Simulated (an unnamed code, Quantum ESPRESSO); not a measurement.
# Mode couplings of MoW in the B2 ordering in a second program, part 7 of 7

Each step names its level of theory.

So far, highest frequency, solved or plainly interpolated (cm⁻¹): 266 in steps 4, 6 and 7. Also coupling constant λ: step 7 (resistivity: Fermi–Dirac smearing of 0.1 eV) 0.345. The relaxed cell has a = 3.172 Å (conventional setting).

The structure was built from a prototype and need not be the compound's stable phase.

## Step 9: Phonons and couplings with ph.x: Fermi–Dirac smearing of 0.1 eV (run 3)

Level of this step: DFT PBE, scalar-relativistic, plane waves, GBRV ultrasoft pseudopotentials (Quantum ESPRESSO).

ph.x gives each mode's frequency and linewidth; λ of a mode follows from Gaussian double-delta sums over the k mesh, here at four widths.

Contents of ph.in:

```
phonons and couplings
 &inputph
    prefix='x',
    outdir='./tmp',
    tr2_ph=1.0d-15,
    fildyn='x.dyn',
    fildvscf='dvscf',
    ldisp=.true.,
    nq1=2,
    nq2=2,
    nq3=2,
    electron_phonon='simple',
    el_ph_ngauss=0,
    el_ph_sigma=0.00734986,
    el_ph_nsigma=4,
    alpha_mix(1)=0.5,
    amass(1)=95.95,
    amass(2)=183.84,
 /
```

On the command line:

```bash
$ OMP_NUM_THREADS=1 mpirun -n 4 ph.x -nk 4 -in ph.in > ph.x.log
```

What it wrote:

```text
[banner, memory and clock lines left out]
Program PHONON v.7.5

     ./tmp/x.save/

     IMPORTANT: XC functional enforced from input :
     Exchange-correlation= PBE
                           (   1   4   3   4   0   0   0)
     Any further DFT definition will be discarded
     Please, verify this is what you really want

     G-vector sticks info

     negative rho (up, down):  6.840E-02 0.000E+00
     Reading collected, re-writing distributed wavefunctions in ./tmp/

     Dynamical matrices for ( 2, 2, 2)  uniform grid of q-points
     (   4 q-points):
       N         xq(1)         xq(2)         xq(3)
       1   0.000000000   0.000000000   0.000000000
       2   0.000000000   0.000000000  -0.500000000
       3   0.000000000  -0.500000000  -0.500000000
       4  -0.500000000  -0.500000000  -0.500000000

     Number and degeneracy of irreps per q-point
       N         xq(1)         xq(2)         xq(3)   N irreps
       1   0.000000000   0.000000000   0.000000000       2
        3   3
       2   0.000000000   0.000000000  -0.500000000       4
        1   2   1   2
       3   0.000000000  -0.500000000  -0.500000000       4
        1   1   2   2
       4  -0.500000000  -0.500000000  -0.500000000       2
        3   3

     Saving dvscf to file. Distribute only q points, not irreducible representations.

     Calculation of q =    0.0000000   0.0000000   0.0000000

     phonons and couplings

     bravais-lattice index     =            1
     lattice parameter (alat)  =       5.9949  a.u.
     unit-cell volume          =     215.4525 (a.u.)^3
     number of atoms/cell      =            2
     number of atomic types    =            2
     kinetic-energy cut-off    =      45.0000  Ry
     charge density cut-off    =     360.0000  Ry
     convergence threshold     =      1.0E-15
     beta                      =       0.5000
     number of iterations used =            4
     Exchange-correlation= PBE
                           (   1   4   3   4   0   0   0)

     celldm(1)=    5.99493  celldm(2)=    0.00000  celldm(3)=    0.00000
     celldm(4)=    0.00000  celldm(5)=    0.00000  celldm(6)=    0.00000

     crystal axes: (cart. coord. in units of alat)
               a(1) = (  1.0000  0.0000  0.0000 )
               a(2) = (  0.0000  1.0000  0.0000 )
               a(3) = (  0.0000  0.0000  1.0000 )

     reciprocal axes: (cart. coord. in units 2 pi/alat)
               b(1) = (  1.0000  0.0000  0.0000 )
               b(2) = (  0.0000  1.0000  0.0000 )
               b(3) = (  0.0000  0.0000  1.0000 )

     Atoms inside the unit cell:

     Cartesian axes

     site n.  atom      mass           positions (alat units)
        1  Mo     95.9500   tau(    1) = (    0.00000    0.00000    0.00000  )
        2  W     183.8400   tau(    2) = (    0.50000    0.50000    0.50000  )

     Computing dynamical matrix for
                    q = (   0.0000000   0.0000000   0.0000000 )

     49 Sym.Ops. (with q -> -q+G )

     G cutoff =  327.7256  (  24837 G-vectors)     FFT grid: ( 40, 40, 40)
     G cutoff =  163.8628  (   8733 G-vectors)  smooth grid: ( 25, 25, 25)

     number of k points=    56  Fermi-Dirac smearing, width (Ry)=  0.0073

     PseudoPot. # 1 for Mo read from file:
     ./pseudo/Mo.upf
     Pseudo is Ultrasoft + core correction, Zval = 14.0
     Using radial grid of  889 points,  6 beta functions with:
                l(1) =   0
                l(2) =   0
                l(3) =   1
                l(4) =   1
                l(5) =   2
                l(6) =   2
     Q(r) pseudized with  6 coefficients,  rinner =    1.000   1.000   1.000
                                                       1.000   1.000

     PseudoPot. # 2 for W  read from file:
     ./pseudo/W.upf
     Pseudo is Ultrasoft + core correction, Zval = 14.0
     Using radial grid of  923 points,  8 beta functions with:
                l(1) =   0
                l(2) =   0
                l(3) =   0
                l(4) =   1
                l(5) =   1
                l(6) =   2
                l(7) =   2
                l(8) =   3
     Q(r) pseudized with  6 coefficients,  rinner =    1.350   1.350   1.350
                                                       1.350   1.350   1.350
                                                       1.350

     Mode symmetry, O_h (m-3m)  point group:

     Atomic displacements:
     There are    2 irreducible representations

     Representation     1      3 modes -  To be done

     Representation     2      3 modes -  To be done

     Alpha used in Ewald sum =   2.8000

     negative rho (up, down):  6.840E-02 0.000E+00

     Representation #   1 modes #   1   2   3

     Self-consistent Calculation

     Pert. #  1: Fermi energy shift (Ry) =     0.0000E+00     0.0000E+00
     Pert. #  2: Fermi energy shift (Ry) =     0.0000E+00     0.0000E+00
     Pert. #  3: Fermi energy shift (Ry) =     0.0000E+00     0.0000E+00

      thresh= 1.000E-02 alpha_mix =  0.500 |ddv_scf|^2 =  2.880E-06

     Pert. #  1: Fermi energy shift (Ry) =     0.0000E+00     0.0000E+00
     Pert. #  2: Fermi energy shift (Ry) =     0.0000E+00     0.0000E+00
     Pert. #  3: Fermi energy shift (Ry) =     0.0000E+00     0.0000E+00

      thresh= 1.697E-04 alpha_mix =  0.500 |ddv_scf|^2 =  5.485E-08

     Pert. #  1: Fermi energy shift (Ry) =     0.0000E+00     0.0000E+00
     Pert. #  2: Fermi energy shift (Ry) =     0.0000E+00     0.0000E+00
     Pert. #  3: Fermi energy shift (Ry) =     0.0000E+00     0.0000E+00

      thresh= 2.342E-05 alpha_mix =  0.500 |ddv_scf|^2 =  3.686E-09

     Pert. #  1: Fermi energy shift (Ry) =     0.0000E+00     0.0000E+00
     Pert. #  2: Fermi energy shift (Ry) =     0.0000E+00     0.0000E+00
     Pert. #  3: Fermi energy shift (Ry) =     0.0000E+00     0.0000E+00

      thresh= 6.071E-06 alpha_mix =  0.500 |ddv_scf|^2 =  1.272E-10

     Pert. #  1: Fermi energy shift (Ry) =     0.0000E+00     0.0000E+00
     Pert. #  2: Fermi energy shift (Ry) =     0.0000E+00     0.0000E+00
     Pert. #  3: Fermi energy shift (Ry) =     0.0000E+00     0.0000E+00

      thresh= 1.128E-06 alpha_mix =  0.500 |ddv_scf|^2 =  1.051E-12

     Pert. #  1: Fermi energy shift (Ry) =     0.0000E+00     0.0000E+00
[...]
thresh= 1.025E-07 alpha_mix =  0.500 |ddv_scf|^2 =  1.761E-14

[...]
thresh= 1.327E-08 alpha_mix =  0.500 |ddv_scf|^2 =  1.349E-15

[...]
thresh= 3.672E-09 alpha_mix =  0.500 |ddv_scf|^2 =  2.791E-17

     End of self-consistent calculation

     Convergence has been achieved

     Representation #   2 modes #   4   5   6

     Self-consistent Calculation

[...]
b(2) = (  0.000000  1.000000  0.000000 )
               b(3) = (  0.000000  0.000000  1.000000 )

     PseudoPot. # 1 for Mo read from file:
     ./pseudo/Mo.upf
     Pseudo is Ultrasoft + core correction, Zval = 14.0
     Using radial grid of  889 points,  6 beta functions with:
[...]
Q(r) pseudized with  6 coefficients,  rinner =    1.000   1.000   1.000
                                                       1.000   1.000

     PseudoPot. # 2 for W  read from file:
     ./pseudo/W.upf
     Pseudo is Ultrasoft + core correction, Zval = 14.0
     Using radial grid of  923 points,  8 beta functions with:
[...]
Q(r) pseudized with  6 coefficients,  rinner =    1.350   1.350   1.350
                                                       1.350   1.350   1.350
                                                       1.350

     atomic species   valence    mass     pseudopotential
     Mo               14.00    95.95000     Mo( 1.00)
     W                14.00   183.84000     W ( 1.00)

     48 Sym. Ops., with inversion, found

   Cartesian axes

     site n.     atom                  positions (alat units)
         1        Mo     tau(   1) = (   0.0000000   0.0000000   0.0000000  )
         2        W      tau(   2) = (   0.5000000   0.5000000   0.5000000  )

     number of k points=   112  Fermi-Dirac smearing, width (Ry)=  0.0073

     Number of k-points >= 100: set verbosity='high' to print them.

     Dense  grid:    24837 G-vectors     FFT dimensions: (  40,  40,  40)

     Smooth grid:     8733 G-vectors     FFT dimensions: (  25,  25,  25)

     The potential is recalculated from file :
     ./tmp/_ph0/x.q_4/x.save/charge-density

     negative rho (up, down):  6.840E-02 0.000E+00
     Starting wfcs are   26 atomic wfcs

     Band Structure Calculation
     Davidson diagonalization with overlap

     ethr =  3.57E-11,  avg # of iterations = 13.6

     End of band structure calculation

     Number of k-points >= 100: set verbosity='high' to print the bands.

     the Fermi energy is    21.6735 ev

     Writing config to output data dir ./tmp/_ph0/x.q_4/x.save/ :
     XML data file

     phonons and couplings

     bravais-lattice index     =            1
     lattice parameter (alat)  =       5.9949  a.u.
     unit-cell volume          =     215.4525 (a.u.)^3
     number of atoms/cell      =            2
     number of atomic types    =            2
     kinetic-energy cut-off    =      45.0000  Ry
     charge density cut-off    =     360.0000  Ry
     convergence threshold     =      1.0E-15
     beta                      =       0.5000
     number of iterations used =            4
     Exchange-correlation= PBE
                           (   1   4   3   4   0   0   0)

     celldm(1)=    5.99493  celldm(2)=    0.00000  celldm(3)=    0.00000
     celldm(4)=    0.00000  celldm(5)=    0.00000  celldm(6)=    0.00000

     crystal axes: (cart. coord. in units of alat)
               a(1) = (  1.0000  0.0000  0.0000 )
               a(2) = (  0.0000  1.0000  0.0000 )
               a(3) = (  0.0000  0.0000  1.0000 )

     reciprocal axes: (cart. coord. in units 2 pi/alat)
               b(1) = (  1.0000  0.0000  0.0000 )
               b(2) = (  0.0000  1.0000  0.0000 )
               b(3) = (  0.0000  0.0000  1.0000 )

     Atoms inside the unit cell:

     Cartesian axes

     site n.  atom      mass           positions (alat units)
        1  Mo     95.9500   tau(    1) = (    0.00000    0.00000    0.00000  )
        2  W     183.8400   tau(    2) = (    0.50000    0.50000    0.50000  )

     Computing dynamical matrix for
                    q = (  -0.5000000  -0.5000000  -0.5000000 )

     49 Sym.Ops. (with q -> -q+G )

     G cutoff =  327.7256  (  24837 G-vectors)     FFT grid: ( 40, 40, 40)
     G cutoff =  163.8628  (   8733 G-vectors)  smooth grid: ( 25, 25, 25)

     number of k points=   112  Fermi-Dirac smearing, width (Ry)=  0.0073

     PseudoPot. # 1 for Mo read from file:
     ./pseudo/Mo.upf
     Pseudo is Ultrasoft + core correction, Zval = 14.0
     Using radial grid of  889 points,  6 beta functions with:
[...]
Q(r) pseudized with  6 coefficients,  rinner =    1.000   1.000   1.000
                                                       1.000   1.000

     PseudoPot. # 2 for W  read from file:
     ./pseudo/W.upf
     Pseudo is Ultrasoft + core correction, Zval = 14.0
     Using radial grid of  923 points,  8 beta functions with:
                l(1) =   0
                l(2) =   0
                l(3) =   0
                l(4) =   1
                l(5) =   1
                l(6) =   2
                l(7) =   2
                l(8) =   3
     Q(r) pseudized with  6 coefficients,  rinner =    1.350   1.350   1.350
                                                       1.350   1.350   1.350
                                                       1.350

     Mode symmetry, O_h (m-3m)  point group:

     Atomic displacements:
     There are    2 irreducible representations

     Representation     1      3 modes -  To be done

     Representation     2      3 modes -  To be done

     Alpha used in Ewald sum =   2.8000

     negative rho (up, down):  6.840E-02 0.000E+00

     Representation #   1 modes #   1   2   3

     Self-consistent Calculation

[...]
thresh= 3.763E-09 alpha_mix =  0.500 |ddv_scf|^2 =  2.202E-17

     End of self-consistent calculation

     Convergence has been achieved

     Representation #   2 modes #   4   5   6

     Self-consistent Calculation

      thresh= 1.000E-02 alpha_mix =  0.500 |ddv_scf|^2 =  8.914E-06

      thresh= 2.986E-04 alpha_mix =  0.500 |ddv_scf|^2 =  4.960E-07

      thresh= 7.043E-05 alpha_mix =  0.500 |ddv_scf|^2 =  2.884E-09

      thresh= 5.370E-06 alpha_mix =  0.500 |ddv_scf|^2 =  6.922E-11

      thresh= 8.320E-07 alpha_mix =  0.500 |ddv_scf|^2 =  4.067E-13

      thresh= 6.377E-08 alpha_mix =  0.500 |ddv_scf|^2 =  4.032E-14

      thresh= 2.008E-08 alpha_mix =  0.500 |ddv_scf|^2 =  2.896E-16

     End of self-consistent calculation

     Convergence has been achieved

     Number of q in the star =    1
     List of q in the star:
          1  -0.500000000  -0.500000000  -0.500000000

     Diagonalizing the dynamical matrix

     q = (   -0.500000000  -0.500000000  -0.500000000 )

 **************************************************************************
     freq (    1) =       4.811906 [THz] =     160.507895 [cm-1]
     freq (    2) =       4.811906 [THz] =     160.507895 [cm-1]
     freq (    3) =       4.811906 [THz] =     160.507895 [cm-1]
     freq (    4) =       7.019800 [THz] =     234.155339 [cm-1]
     freq (    5) =       7.019800 [THz] =     234.155339 [cm-1]
     freq (    6) =       7.019800 [THz] =     234.155339 [cm-1]
 **************************************************************************

     Mode symmetry, O_h (m-3m)  point group:

     freq (   1-   3) =        160.5  [cm-1]   --> T_2g G_25' G_5+
     freq (   4-   6) =        234.2  [cm-1]   --> T_1u G_15  G_4-

     Gaussian Broadening:   0.007 Ry, ngauss=   0
     DOS =  6.329874 states/spin/Ry/Unit Cell at Ef= 21.682448 eV
     double delta at Ef =125.844962
[...]
Gaussian Broadening:   0.015 Ry, ngauss=   0
     DOS =  7.619871 states/spin/Ry/Unit Cell at Ef= 21.678652 eV
     double delta at Ef =248.126565
[...]
Gaussian Broadening:   0.022 Ry, ngauss=   0
     DOS =  7.413738 states/spin/Ry/Unit Cell at Ef= 21.667596 eV
     double delta at Ef =234.322977
[...]
lambda(    5)=  0.0865   gamma=   30.17 GHz
     lambda(    6)=  0.0865   gamma=   30.17 GHz

     Gaussian Broadening:   0.029 Ry, ngauss=   0
     DOS =  7.420811 states/spin/Ry/Unit Cell at Ef= 21.657611 eV
     double delta at Ef =210.014778
     lambda(    1)=  0.0598   gamma=    9.81 GHz
     lambda(    2)=  0.0598   gamma=    9.81 GHz
     lambda(    3)=  0.0598   gamma=    9.81 GHz
     lambda(    4)=  0.0781   gamma=   27.28 GHz
     lambda(    5)=  0.0781   gamma=   27.28 GHz
     lambda(    6)=  0.0781   gamma=   27.28 GHz
```

Numbers from this step:

```yaml
highest_frequency_solved_or_plainly_interpolated: 257.9 cm⁻¹
omega_log_against_width: 19.88, 19.72, 19.55, 19.35 meV, at widths 0.1 to 0.4 eV
```

As ph.x prints them, no sum rule imposed; at the zone centre the sum is no linewidth. Double-delta sums:

```csv
q1,q2,q3,star,mode,omega (meV),"lambda_q, sigma 0.1 eV","lambda_q, sigma 0.2 eV","lambda_q, sigma 0.3 eV","lambda_q, sigma 0.4 eV",half width at sigma 0.2 (meV)
0,0,0,1,1,0.3965,0,0,0,0,0
0,0,0,1,2,0.3965,0,0,0,0,0
0,0,0,1,3,0.3965,0,0,0,0,0
0,0,0,1,4,23.07,0.0217,0.0844,0.1239,0.1589,0.07899
0,0,0,1,5,23.07,0.0217,0.0844,0.1239,0.1589,0.07899
0,0,0,1,6,23.07,0.0217,0.0844,0.1239,0.1589,0.07899
0,0,0.5,3,1,14.47,0.0715,0.1294,0.1328,0.1301,0.04764
0,0,0.5,3,2,14.47,0.0715,0.1294,0.1328,0.1301,0.04764
0,0,0.5,3,3,21,0.0219,0.0539,0.0823,0.0973,0.04185
0,0,0.5,3,4,21,0.0219,0.0539,0.0823,0.0973,0.04185
0,0,0.5,3,5,22.33,0.0995,0.1493,0.1235,0.0992,0.1309
0,0,0.5,3,6,31.81,0.0673,0.1014,0.0911,0.0768,0.1805
0,0.5,0.5,3,1,14.22,0.0948,0.2429,0.2636,0.2608,0.08644
0,0.5,0.5,3,2,19,0.0284,0.045,0.0358,0.0288,0.02858
0,0.5,0.5,3,3,19,0.0284,0.045,0.0358,0.0288,0.02858
0,0.5,0.5,3,4,20.48,0.1168,0.3256,0.3041,0.2724,0.2404
0,0.5,0.5,3,5,31.98,0.0151,0.0405,0.0447,0.0398,0.07295
0,0.5,0.5,3,6,31.98,0.0151,0.0405,0.0447,0.0398,0.07295
0.5,0.5,0.5,1,1,19.9,0.0047,0.0345,0.0537,0.0598,0.02403
0.5,0.5,0.5,1,2,19.9,0.0047,0.0345,0.0537,0.0598,0.02403
0.5,0.5,0.5,1,3,19.9,0.0047,0.0345,0.0537,0.0598,0.02403
0.5,0.5,0.5,1,4,29.03,0.0436,0.0959,0.0865,0.0781,0.1421
0.5,0.5,0.5,1,5,29.03,0.0436,0.0959,0.0865,0.0781,0.1421
0.5,0.5,0.5,1,6,29.03,0.0436,0.0959,0.0865,0.0781,0.1421
```

Mean over the q mesh without its centre; few wavevectors enter, so none of the widths can be taken as converged. Table of coupling constant λ, lambda by Gaussian width:

```csv
Gaussian width (eV),"coupling constant λ, lambda"
0.100,0.300
0.200,0.637
0.300,0.649
0.400,0.617
```

λ runs from 0.300 at 0.1 eV to 0.617 at 0.4 eV.

Between step 4 and this run (k-mesh 10×10×10) the value for the highest frequency, solved or plainly interpolated moves from 266 cm⁻¹ to 258 cm⁻¹ (-3 %).

## Step 10: Summary of results

| Quantity | Value |
| --- | --- |
| run | PBE, q 2×2×2, k 6×6×6, scattering 8×8×8 (Fermi–Dirac smearing of 0.1 eV) |
| coupling constant λ | 0.345 |
| log mean phonon energy ħω_log | 20.8 meV |
| states at the Fermi level | 0.499 states/eV/spin/cell |
| resistivity at 300 K | 7.09 μΩ cm |
| Drude plasma energy | 6.90 eV |
| resistivity times mean free path | 8.33 × 10⁻¹⁶ Ω m² |
| change between its two finest scattering meshes | λ 21 %, resistivity at 300 K 33 % |
| time of that run | 22 s |
| coupling λ by Gaussian sums at 0.2 eV, Quantum ESPRESSO, GBRV, cutoff 612 eV, q 2×2×2, k 6×6×6 | 0.245 |
| coupling λ by Gaussian sums at 0.2 eV, Quantum ESPRESSO, GBRV, cutoff 476 eV, q 2×2×2, k 6×6×6 | 0.242 |
| coupling λ by Gaussian sums at 0.2 eV, Quantum ESPRESSO, GBRV, cutoff 612 eV, q 2×2×2, k 10×10×10 | 0.637 |

On the last rung that gave a resistivity at the base settings (q 2×2×2, k 6×6×6, scattering 8×8×8), MoW in the B2 ordering has λ = 0.34 and a phonon-limited resistivity of 7.09 μΩ cm at 300 K. Under gradient-corrected functionals ph.x can misplace modes where the density is low; no frozen-phonon run checks these frequencies. In the last run that gave them, λ from the Gaussian sums still varies by a factor of 2.2 between widths of 0.1 and 0.4 eV; these sums hold few wavevectors and leave out the zone centre. The coupling is weak (λ = 0.34 in the run with Fermi–Dirac smearing of 0.1 eV), so phonons raise the electrons' mass at the Fermi surface by about 34 %, if this value holds on finer meshes. By the run's own test λ moves by 21 % between the two scattering meshes. Values of ρ(T) under 50 K rest on the softest modes, mostly interpolated ones, and are the least sure of the table. The high-temperature form ρ = 2π k_B T λ_tr/(ħ ε₀ ω_p²) gives 7.90 μΩ cm along x at 300 K, against 7.09 from the Boltzmann equation. Ziman's lowest order at 300 K, 7.56, lies between: the step down to it comes mostly from the finite phonon energies, and the full solution lies lower still, since it lets the current shift to the states that scatter least. The three lowest branches give 43 % of λ. By the run's own test, which takes the component that moves most, the resistivity at 300 K moves by 33 % between its two finest scattering meshes, so it is not converged. In the run quoted no mode is imaginary at the wavevectors of the 2×2×2 mesh; wavevectors off that mesh are interpolated. Only scattering by harmonic phonons counts; impurities, grain boundaries and thermal expansion are left out. Spin–orbit coupling, left out here, matters for W. The structure was built by hand as an ordered model, and its stability against other phases was not tested.

[Logs are printed without paths, hosts, clocks, repeated set-up lines and the standing remarks that a program may print on its own settings, such as how far it seeks lower states.]

[Hosts, paths, dates, database ids (printed as entryN), source tags and the programs' standing remarks are cut or masked in the printed files.]
